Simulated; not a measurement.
# InAs (F-43m): zone-centre modes under pressure

Aim: how do the optical modes of InAs (F-43m) move with volume?

Program: an electronic-structure code. Level of theory: DFT PBEsol, scalar-relativistic, plane waves, PAW; PAW set soft_1. Results are calculated unless marked as measured.

The database entry behind the starting cell differs from later determinations by our own check (about 0.4 % short), so it need not match the best structure at ambient conditions.

### Step 1. Starting point

Symmetry: F-43m, No. 216, cubic system. The conventional cell has a = 6.036 Å, b = 6.036 Å, c = 6.036 Å, α = 90.00°, β = 90.00°, γ = 90.00°. As has 4 In at 2.61 Å nearest. Nearest to In lie 4 As at 2.61 Å. Farther neighbours are not listed.

### Step 2. Relaxation

The cell and atoms are relaxed, since residual forces and stress would shift the frequencies.

input.yaml reads:

```yaml
crystal:
  lattice:
    - [0.0, 3.018, 3.018]
    - [3.018, 0.0, 3.018]
    - [3.018, 3.018, 0.0]
  atoms:
    - { symbol: As, position: [0.75, 0.75, 0.75] }
    - { symbol: In, position: [0.0, 0.0, 0.0] }
kpoints:
  mp_grid: { grid: [12, 12, 12] }
hamiltonian:
  xc: pbesol
  pseudopotentials: { kind: paw, paw: { folder: soft_1 }, xc_functional: pbe }
scf:
  occupations: { method: gaussian, width: 0.1 }
output:
  forces: true
  stress: true
  eigenvalues: true
relax:
  adjacent_minimum: "off"
  f_tol: 0.005
  max_steps: 80
  cell: { stress_tol: 0.05 }
```

On the command line:

```console
$ dft run input.yaml --threads 4 --pin off --max-ram 10240MiB --backend cpu --events-out ev --progress --plain --runs-dir out
```

Numbers of over 12 decimals in the logs are rounded to 6 here.

The log of the run:

```text
Engine: dft, x86_64-unknown-linux-gnu
Pseudopotentials: kind: paw
Pseudopotential: As, paw, valence charge 15, recommended cutoff 420 eV (normal), soft_1/As.paw
Pseudopotential: In, paw, valence charge 13, recommended cutoff 420 eV (normal), soft_1/In.paw
Functional definition: PBEsol
  exchange = pbesol_x
  correlation = pbesol_c
Crystal: 2 atoms, lattice volume = 54.978 Å³
Basis set: ecut = 420 eV, 1067 PW (Γ), exchange–correlation on 60×60×60 points (8 copies of the dense FFT grid, shifted against one another)
Bands: 18, of which v1, the nominal top of the filled ones, is band 14 counted from 1 (13 counted from 0)
Symmetry: 24 space group operations
Space group: F-43m (ITA 216), of the structure as read, at distance tolerance 3.8e-5 Å
k-points: 72 of 1728 (time reversal used)
Non-local potential: As, projectors of the file, l = 0: 2, l = 1: 2, l = 2: 3, l = 3: 1
Non-local potential: In, projectors of the file, l = 0: 2, l = 1: 2, l = 2: 2, l = 3: 1
PAW form: soft (Blöchl's): semilocal exchange-correlation on the pseudo side does not see the compensation charge
PAW frozen core: As, regenerated for the run's functional, and the local potential with it (the file was generated under x = pbe(κ = 0.804, μ = 0.219515), c = pbe(β = 0.066725))
PAW frozen core: In, regenerated for the run's functional, and the local potential with it (the file was generated under x = pbe(κ = 0.804, μ = 0.219515), c = pbe(β = 0.066725))
PAW one-centre angular grid: As, 590 points (default); XC on 64 Gauss nodes
PAW one-centre angular grid: In, 590 points (default); XC on 64 Gauss nodes
Initial density: superposition of atomic densities (chi_scale 0.1, normalization cell, long waves kept (reshape's long-wave potential 0.00 eV rms))
Initial wavefunctions: pseudopotential atomic-orbital guess
Functional: x = pbesol(κ = 0.804, μ = 0.123457), c = pbesol(β = 0.046)
SCF iter   1: F=—  HF=-10338.982067 eV  |F-HF|=—  |Δ(HF+E_count)|=         —  Δρ=2.89e-2  dr2=3.68e-1  ethr=3.10e-3  ⟨swp⟩=6.0  Hψ=6471  notcnv=0
preconditioner: auto → none  [insulator: Δε(μ)=0.853 eV  Ē_g=14.704 eV  σ=0.100 eV  W_gap=0.80  n_scr=14 (ndim 8)  ℏωp=21.2 eV  f_vac=0.007  D(μ)=0.03/eV (n_scr^D=0)  ε∞_Penn≈3.1]
SCF iter   2: F=—  HF=-10338.903290 eV  |F-HF|=—  |Δ(HF+E_count)|=   7.88e-2  Δρ=1.32e-2  dr2=6.73e-2  ethr=1.32e-3  ⟨swp⟩=2.0  Hψ=2158  notcnv=0
SCF iter   3: F=—  HF=-10338.892022 eV  |F-HF|=—  |Δ(HF+E_count)|=   1.13e-2  Δρ=2.02e-3  dr2=5.13e-3  ethr=2.41e-4  ⟨swp⟩=3.0  Hψ=2236  notcnv=0
SCF iter   4: F=—  HF=-10338.890144 eV  |F-HF|=—  |Δ(HF+E_count)|=   1.88e-3  Δρ=6.23e-4  dr2=1.03e-4  ethr=1.83e-5  ⟨swp⟩=2.0  Hψ=2305  notcnv=0
SCF iter   5: F=—  HF=-10338.890171 eV  |F-HF|=—  |Δ(HF+E_count)|=   2.70e-5  Δρ=1.90e-4  dr2=7.12e-6  ethr=3.68e-7  ⟨swp⟩=3.0  Hψ=2305  notcnv=0
SCF iter   6: F=—  HF=-10338.890178 eV  |F-HF|=—  |Δ(HF+E_count)|=   6.71e-6  Δρ=1.44e-5  dr2=8.73e-8  ethr=3.57e-10  ⟨swp⟩=5.0  Hψ=6633  notcnv=0
SCF iter   7: F=-10338.890178 eV  HF=-10338.890178 eV  |F-HF|=1.30e-8  |Δ(HF+E_count)|=   7.65e-9  Δρ=4.69e-6  dr2=1.04e-8  ethr=3.12e-10  ⟨swp⟩=3.0  Hψ=4705  notcnv=0
SCF 1 converged in 7 iterations: F = -10338.890178 eV  dr2 = 1.04e-8
  greatest PAW one-centre occupation: 0.999 electrons in one spin orbital (limit 2), on the As atom at site 0 (counted from 0), in its partial waves of l = 2
relax step   1: F+E_penalty+E_count = -10338.89017784 eV  Δ(F+E_penalty+E_count) = +0.000e0 eV  max|allowed force component| = 1.162e-16 eV/Å  Δτ_max = 0.0000 Å  P = +1.506 GPa  Ω = 54.978 Å³  (7 SCF iters, dr2 threshold 1.00e-7 eV, accepted)
Crystal: 2 atoms, lattice volume = 56.868 Å³
Basis set: ecut = 420 eV, 1139 PW (Γ), exchange–correlation on 60×60×60 points (8 copies of the dense FFT grid, shifted against one another)
Initial density: handed on by an earlier stage of this run
Initial wavefunctions: those handed on with the density
iter 1 solved again at ethr=3.62e-6 eV; its pass at ethr=3.10e-3 eV (dr2=1.01e-3 eV) is discarded
SCF iter   1: F=—  HF=-10338.895826 eV  |F-HF|=—  |Δ(HF+E_count)|=         —  Δρ=1.13e-3  dr2=9.90e-4  ethr=3.62e-6  ⟨swp⟩=2.0  Hψ=8450  notcnv=0
preconditioner: auto → none  [insulator: Δε(μ)=0.685 eV  Ē_g=14.525 eV  σ=0.100 eV  W_gap=0.81  n_scr=14 (ndim 8)  ℏωp=20.9 eV  f_vac=0.104  D(μ)=0.03/eV (n_scr^D=0)  ε∞_Penn≈3.1]
SCF iter   2: F=—  HF=-10338.895716 eV  |F-HF|=—  |Δ(HF+E_count)|=   1.10e-4  Δρ=4.99e-4  dr2=1.31e-4  ethr=3.54e-6  ⟨swp⟩=2.0  Hψ=1549  notcnv=0
SCF iter   3: F=—  HF=-10338.895735 eV  |F-HF|=—  |Δ(HF+E_count)|=   1.82e-5  Δρ=1.61e-4  dr2=2.12e-5  ethr=4.67e-7  ⟨swp⟩=2.0  Hψ=2304  notcnv=0
SCF iter   4: F=—  HF=-10338.895735 eV  |F-HF|=—  |Δ(HF+E_count)|=   2.53e-7  Δρ=3.55e-5  dr2=4.43e-7  ethr=7.57e-8  ⟨swp⟩=2.0  Hψ=2305  notcnv=0
SCF iter   5: F=-10338.895735 eV  HF=-10338.895735 eV  |F-HF|=2.71e-8  |Δ(HF+E_count)|=   4.80e-7  Δρ=8.85e-6  dr2=2.52e-8  ethr=7.14e-10  ⟨swp⟩=5.6  Hψ=5900  notcnv=0
SCF 2 converged in 5 iterations: F = -10338.895735 eV  dr2 = 2.52e-8
relax step   2: F+E_penalty+E_count = -10338.89573542 eV  Δ(F+E_penalty+E_count) = -5.558e-3 eV  max|allowed force component| = 2.360e-17 eV/Å  Δτ_max = 0.0000 Å  P = -0.458 GPa  Ω = 56.868 Å³  energy of the carried Pulay correction = -2.512e-4 eV  (5 SCF iters, dr2 threshold 2.00e-7 eV, accepted)
Crystal: 2 atoms, lattice volume = 56.416 Å³
iter 1 solved again at ethr=2.30e-7 eV; its pass at ethr=3.10e-3 eV (dr2=6.43e-5 eV) is discarded
SCF iter   1: F=—  HF=-10338.896484 eV  |F-HF|=—  |Δ(HF+E_count)|=         —  Δρ=2.64e-4  dr2=5.28e-5  ethr=2.30e-7  ⟨swp⟩=2.0  Hψ=7552  notcnv=0
preconditioner: auto → none  [insulator: Δε(μ)=0.712 eV  Ē_g=14.556 eV  σ=0.100 eV  W_gap=0.80  n_scr=14 (ndim 8)  ℏωp=21.0 eV  f_vac=0.091  D(μ)=0.03/eV (n_scr^D=0)  ε∞_Penn≈3.1]
SCF iter   2: F=—  HF=-10338.896476 eV  |F-HF|=—  |Δ(HF+E_count)|=   7.53e-6  Δρ=1.16e-4  dr2=6.94e-6  ethr=1.89e-7  ⟨swp⟩=2.0  Hψ=1542  notcnv=0
SCF iter   3: F=—  HF=-10338.896477 eV  |F-HF|=—  |Δ(HF+E_count)|=   5.29e-7  Δρ=3.71e-5  dr2=1.12e-6  ethr=2.48e-8  ⟨swp⟩=2.0  Hψ=2304  notcnv=0
SCF iter   4: F=-10338.896477 eV  HF=-10338.896477 eV  |F-HF|=2.07e-8  |Δ(HF+E_count)|=   1.04e-7  Δρ=8.29e-6  dr2=2.28e-8  ethr=7.14e-10  ⟨swp⟩=6.2  Hψ=6190  notcnv=0
SCF 3 converged in 4 iterations: F = -10338.896477 eV  dr2 = 2.28e-8
relax step   3: F+E_penalty+E_count = -10338.89647665 eV  Δ(F+E_penalty+E_count) = -7.412e-4 eV  max|allowed force component| = 2.006e-17 eV/Å  Δτ_max = 0.0000 Å  P = -0.022 GPa  Ω = 56.416 Å³  energy of the carried Pulay correction = -1.918e-4 eV  (4 SCF iters, dr2 threshold 2.00e-7 eV, accepted)
Initial wavefunctions: pseudopotential atomic-orbital guess (no wavefunctions were taken with the density)
iter 1 solved again at ethr=6.61e-8 eV; its pass at ethr=3.10e-3 eV (dr2=1.85e-5 eV) is discarded
SCF iter   1: F=—  HF=-10338.896661 eV  |F-HF|=—  |Δ(HF+E_count)|=         —  Δρ=6.03e-5  dr2=1.20e-7  ethr=6.61e-8  ⟨swp⟩=3.0  Hψ=10026  notcnv=0
preconditioner: auto → none  [insulator: Δε(μ)=0.711 eV  Ē_g=14.557 eV  σ=0.100 eV  W_gap=0.80  n_scr=14 (ndim 8)  ℏωp=21.0 eV  f_vac=0.092  D(μ)=0.03/eV (n_scr^D=0)  ε∞_Penn≈3.1]
SCF iter   2: F=—  HF=-10338.896673 eV  |F-HF|=—  |Δ(HF+E_count)|=   1.26e-5  Δρ=3.02e-5  dr2=3.41e-8  ethr=4.30e-10  ⟨swp⟩=2.0  Hψ=2236  notcnv=0
SCF iter   3: F=—  HF=-10338.896678 eV  |F-HF|=—  |Δ(HF+E_count)|=   4.56e-6  Δρ=4.80e-6  dr2=1.41e-9  ethr=1.22e-10  ⟨swp⟩=2.0  Hψ=1585  notcnv=0
SCF iter   4: F=—  HF=-10338.896678 eV  |F-HF|=—  |Δ(HF+E_count)|=   1.09e-7  Δρ=3.70e-7  dr2=4.53e-11  ethr=5.02e-12  ⟨swp⟩=2.0  Hψ=2305  notcnv=0
SCF iter   5: F=-10338.896678 eV  HF=-10338.896678 eV  |F-HF|=3.64e-12  |Δ(HF+E_count)|=  1.76e-10  Δρ=1.58e-7  dr2=1.10e-11  ethr=1.00e-12  ⟨swp⟩=6.0  Hψ=5633  notcnv=0
SCF 4 converged in 5 iterations: F = -10338.896678 eV  dr2 = 1.10e-11
relax step   4: F+E_penalty+E_count = -10338.89667806 eV  Δ(F+E_penalty+E_count) = -2.014e-4 eV  max|allowed force component| = 1.854e-17 eV/Å  Δτ_max = 0.0000 Å  P = -0.021 GPa  Ω = 56.416 Å³  stress off target by 2.06e-2 GPa  SCF on the basis re-selected at this cell (its energy is not comparable with the rows above)  (5 SCF iters)
basis re-selected at this cell: Δ(F+E_penalty+E_count) = -2.014e-4 eV, ΔP = +0.001 GPa vs the last step (what re-selecting the basis moved, of the pressure what is left beyond the Pulay correction that the steps carried, after the strain that the cell walked since its last selection, with what the two solves' SCF thresholds leave and, on support functions, any second-order correction that the steps lacked; it is no m [...]
SCF converged after 5 iterations
Free energy (F): -10338.896678 eV
Harris-Foulkes:  -10338.896678 eV  (|F-HF|=3.64e-12)
Internal energy: -10338.896525 eV  (E = F + TS)
E sigma→0 (E₀):  -10338.896601 eV
Entropy (-TS):   -0.000153 eV (-0.077 meV/atom)
Fermi energy:    7.330912 eV
--- Per-component energies (eV) ---
  E_band       = -326.964445
  E_kinetic    = 316.588757
  E_local      = -3506.445070  (includes V_loc(G=0)·N_el)
  E_nonlocal   = -63.451481
  E_hartree    = 1740.260961
  E_xc         = -211.376974
  E_vxc        = -163.006560  (∫ρ·V_xc dr)
  E_paw        = -6109.537308  (= ΣΔE_a)
  E_vpaw       = -391.172179  (= ΣTr[D̂ρ^β])
  E_aug_tail   = 0.000146  (compensation charges beyond the density's cutoff)
  E_ewald      = -2506.137889
  E_core_change = 1.202334  (= ΣΔE_core)
  E_smearing   = -0.000153  (= −TS)
  E_closure    = 0.000000  (closes the sum)
  Σ components = -10338.896678   (vs F -10338.896678, Δ=0.00e0)
--- Forces (eV/Å), atoms counted from 1 ---
  atom   1  As     0.00000000     0.00000000    -0.00000000
  atom   2  In    -0.00000000     0.00000000     0.00000000
  max |Σ_I F_I| component: 3.23e-17 eV/Å
--- Stress (GPa, compression-positive) ---
       -0.020584      -0.000000      -0.000000
        0.000000      -0.020584       0.000000
       -0.000000       0.000000      -0.020584
  P = ⅓ Tr σ = -0.0206 GPa (-0.206 kbar)
--- Band table (eV; the first three rows and the last of 72) ---
  k-point 0: bands = [... 10 lower, -4.4917, 6.8797, 7.2703, 7.2703, 7.2703, 11.1292, 11.1292, 11.1292]
  k-point 1: bands = [... 10 lower, -4.4212, 5.9264, 7.1811, 7.1811, 7.9810, 11.1431, 11.2616, 11.2616]
  k-point 2: bands = [... 10 lower, -4.2177, 4.7308, 6.9644, 6.9644, 8.3953, 11.4818, 11.5647, 11.5647]
  k-point 71: bands = [... 10 lower, -2.5038, 1.6237, 4.3733, 4.4569, 11.3649, 11.4769, 12.1443, 13.2472]
--- Relaxed structure (3 steps of the walk, 3 accepted, 1 SCFs on fresh bases) ---
  F+E_penalty+E_count = -10338.89667806 eV   max|allowed force component| = 1.854e-17 eV/Å   (the final SCF, on the basis selected at the relaxed cell)
  cell:  # Å, volume = 56.4158 Å³
    - [0, 3.044086, 3.044086]
    - [3.044086, 0, 3.044086]
    - [3.044086, 3.044086, 0]
  atoms:
    - { symbol: As, position: [0.750000, 0.750000, 0.750000] }
    - { symbol: In, position: [0, 0, 0] }
```

It took 7.7 s on 4 threads of Intel Xeon 6975P-C (Granite Rapids), shared host; peak memory 0.44 GiB.

Relaxation path:

| step | energy less that of the first step (eV) | largest force component (eV/Å) | pressure (GPa) | volume (Å³) |
| --- | --- | --- | --- | --- |
| 1 | 0.0000 | 0.0000 | 1.51 | 54.98 |
| 2 | -0.0056 | 0.0000 | -0.46 | 56.87 |
| 3 | -0.0063 | 0.0000 | -0.02 | 56.42 |
| 4* | -0.0065 | 0.0000 | -0.02 | 56.42 |

Relaxation steps marked * repeat the geometry before them on a plane-wave basis chosen anew for their cell, so energy and pressure can jump there.

The run keeps the 24 symmetry operations that it works with, so distortions that break them were not tested.

| conventional cell, symmetrised | before | after | change |
| --- | --- | --- | --- |
| a (Å) | 6.036 | 6.088 | +0.9 % |
| b (Å) | 6.036 | 6.088 | +0.9 % |
| c (Å) | 6.036 | 6.088 | +0.9 % |
| volume (Å³/atom) | 27.49 | 28.21 | +2.6 % |

Final coordinates:

```cif
data_structure
_symmetry_space_group_name_H-M 'P 1'
_symmetry_Int_Tables_number 1
_cell_length_a 4.3050
_cell_length_b 4.3050
_cell_length_c 4.3050
_cell_angle_alpha 60.000
_cell_angle_beta 60.000
_cell_angle_gamma 60.000
_cell_volume 56.42
loop_
_atom_site_label
_atom_site_type_symbol
_atom_site_fract_x
_atom_site_fract_y
_atom_site_fract_z
_atom_site_occupancy
As1 As 0.75000 0.75000 0.75000 1
In2 In 0.00000 0.00000 0.00000 1
```

This step gave:

```yaml
pressure: -0.02058 GPa
volume_per_atom: 28.21 Å³
gap_on_the_k_mesh: 0 eV
```

In this step the volume went from 27.49 to 28.21 Å³/atom.

### Step 3. Tight relaxation

At this level the gap closes at Γ, and partly filled states there would soften the modes. So, after a tight relaxation on a Γ-centred mesh that is not shown, the volume is relaxed again on 12×12×12 points shifted off Γ, the mesh of all runs that follow.

input.yaml, the sections that differ from step 2:

```yaml
crystal:
  lattice:
    - [0.0, 3.0435680487, 3.0435680487]
    - [3.0435680487, 0.0, 3.0435680487]
    - [3.0435680487, 3.0435680487, 0.0]
  atoms:
    - { symbol: As, position: [0.75, 0.75, 0.75] }
    - { symbol: In, position: [0.0, 0.0, 0.0] }
kpoints:
  mp_grid: { grid: [12, 12, 12], shift: [0.5, 0.5, 0.5] }
scf:
  occupations: { method: gaussian, width: 0.015 }
relax:
  adjacent_minimum: "off"
  f_tol: 0.001
  max_steps: 60
  cell: { stress_tol: 0.01, fix: [shape] }
# hamiltonian, output: as in step 2
```

The log of the run:

```text
[...]
k-point 181: bands = [... 10 lower, -3.0310, 1.6092, 5.7732, 6.2316, 8.6463, 11.6824, 12.0921, 14.1667]
--- Relaxed structure (2 steps of the walk, 2 accepted, 1 SCFs on fresh bases) ---
[...]
cell:  # Å, volume = 56.3924 Å³
    - [0, 3.043666, 3.043666]
    - [3.043666, 0, 3.043666]
    - [3.043666, 3.043666, 0]
  atoms:
    - { symbol: As, position: [0.749980, 0.749980, 0.749980] }
    - { symbol: In, position: [2.0458943868526065e-5, 2.0458943868526065e-5, 2.0458943868526065e-5] }
[key lines of the parts left out:]
SCF converged after 6 iterations
Free energy (F): -10338.896946 eV
Fermi energy:    7.428747 eV
P = ⅓ Tr σ = -0.0015 GPa (-0.015 kbar)
```

Wall time 7.7 s (4 threads); peak memory 0.55 GiB.

Little changed from the start: no atom moved by 0.005 Å and no cell edge by 0.1 %.

This step gave:

```
pressure          : -0.001457 GPa
gap on the k-mesh : 0.3532 eV
volume per atom   : 28.20 Å³
```

The largest force component left is 0.60 meV/Å and the pressure is -0.001 GPa, within the tolerances set. The cell now holds 28.20 Å³/atom.

### Step 4. Modes at rest

The force constants come from the linear response of the density to a displacement.

The modes at rest are the reference of the series.

input.yaml, the sections that differ from step 3:

```yaml
crystal:
  lattice:
    - [0.0, 3.0436657553, 3.0436657553]
    - [3.0436657553, 0.0, 3.0436657553]
    - [3.0436657553, 3.0436657553, 0.0]
  atoms:
    - { symbol: As, position: [0.7499795411, 0.7499795411, 0.7499795411] }
    - { symbol: In, position: [2.04589e-05, 2.04589e-05, 2.04589e-05] }
output:
  eigenvalues: true
phonons:
  method: dfpt
# kpoints, hamiltonian, scf: as in step 3
# relax: removed
```

The log of the run:

```text
[...]
Crystal: 2 atoms, lattice volume = 56.392 Å³
Basis set: ecut = 420 eV, 1067 PW (Γ), exchange–correlation on 60×60×60 points (8 copies of the dense FFT grid, shifted against one another)
Bands: 18, of which v1, the nominal top of the filled ones, is band 14 counted from 1 (13 counted from 0)
Symmetry: 6 space group operations
k-points: 468 of 1728 (irreducible under 2 space group operations, time reversal used)
[...]
SCF iter   1: F=—  HF=-10338.985609 eV  |F-HF|=—  |Δ(HF+E_count)|=         —  Δρ=2.81e-2  dr2=3.56e-1  ethr=3.10e-3  ⟨swp⟩=6.0  Hψ=42154  notcnv=0
[...]
SCF iter  10: F=-10338.896946 eV  HF=-10338.896946 eV  |F-HF|=0.00e0  |Δ(HF+E_count)|=  1.82e-12  Δρ=2.37e-8  dr2=4.20e-13  ethr=1.00e-12  ⟨swp⟩=5.0  Hψ=34179  notcnv=0
SCF 1 converged in 10 iterations: F = -10338.896946 eV  dr2 = 4.20e-13
[...]
DFPT response loops at Γ: preconditioner auto → none (the input reference at scf.mixing.eps_inf says where Resta's filter doesn't serve); β = 0.50; Broyden in place of MSR1
SCF converged after 10 iterations
Free energy (F): -10338.896946 eV
[...]
Internal energy: -10338.896946 eV  (E = F + TS)
E sigma→0 (E₀):  -10338.896946 eV
Fermi energy:    7.428746 eV
[...]
--- Band table (eV; the first three rows and the last of 468) ---
  k-point 0: bands = [... 10 lower, -4.4714, 6.4989, 7.2519, 7.2519, 7.6051, 11.1297, 11.1698, 11.1698]
  k-point 1: bands = [... 10 lower, -4.3780, 5.6520, 6.9955, 7.2049, 8.2111, 11.0774, 11.2559, 11.5152]
  k-point 2: bands = [... 10 lower, -4.1548, 4.5083, 6.7028, 7.0101, 8.5523, 11.3902, 11.5294, 11.9405]
  k-point 467: bands = [... 10 lower, -3.0623, 1.5863, 6.1582, 6.2786, 8.2780, 11.8184, 11.9615, 14.0375]
--- Phonons (Γ-DFPT): 2 representative perturbations + reference, on 468 of 1728 k-points (Σ response iterations 6) ---
  k mesh reduced under 2 symmetry operations, with k and −k counted as one. Each operation leaves every solved perturbation unchanged. A smaller set is not used because it would not reduce the number of displacements times k-points to solve
  ASR residual: 4.568e-5 → 0.000e0 eV/Å²; symmetrization residual: 1.769e-5 eV/Å²
  ASR residual per site (eV/Å²): 1.76e-5 4.57e-5
  Γ frequencies (cm⁻¹): 0.00 0.00 0.00 209.49 209.49 209.49
  non-analytic LO–TO correction: not included (Born effective charges unavailable; polar crystals: no LO–TO splitting at Γ)
```

The job ended after 22 s (4 threads; peak memory 1.5 GiB; 78 s of CPU time).

The column dr2 measures how far the density is from self-consistency, as an energy; F and HF (Harris–Foulkes) agree once it is small.

Numbers from this step:

* sum-rule residual before enforcement: 4.57e-5 eV/Å²
* highest optical mode at the zone centre (no LO-TO term): 209.5 cm⁻¹
* lowest optical zone-centre mode: 209.5 cm⁻¹

Patterns of degenerate modes are one choice out of their space. The modes at Γ (shares of kinetic energy by element, %):

| mode | frequency (cm⁻¹) | As % | In % |
| --- | --- | --- | --- |
| 1 | 0.0 | 39 | 61 |
| 2 | 0.0 | 39 | 61 |
| 3 | 0.0 | 39 | 61 |
| 4 | 209.5 | 61 | 39 |
| 5 | 209.5 | 61 | 39 |
| 6 | 209.5 | 61 | 39 |

Displacements in mode 4 (209.5 cm⁻¹), the largest set to 1:
```
As1  1.00 -0.50 -0.50
In2 -0.65  0.33  0.33
```

Before it was imposed, the acoustic sum rule was missed by 4.6e-5 eV/Å². Small misses are needed for a sound result but don't prove that mesh and cutoff are converged. The lowest optical mode is real, 209 cm⁻¹.

(Continued in part 2 of 2.)

[Logs are printed without paths, hosts, clocks, repeated set-up lines and the standing remarks that a program may print on its own settings, such as how far it seeks lower states.]

[Hosts, paths, dates, database ids (printed as entryN), source tags and the programs' standing remarks are cut or masked in the printed files.]
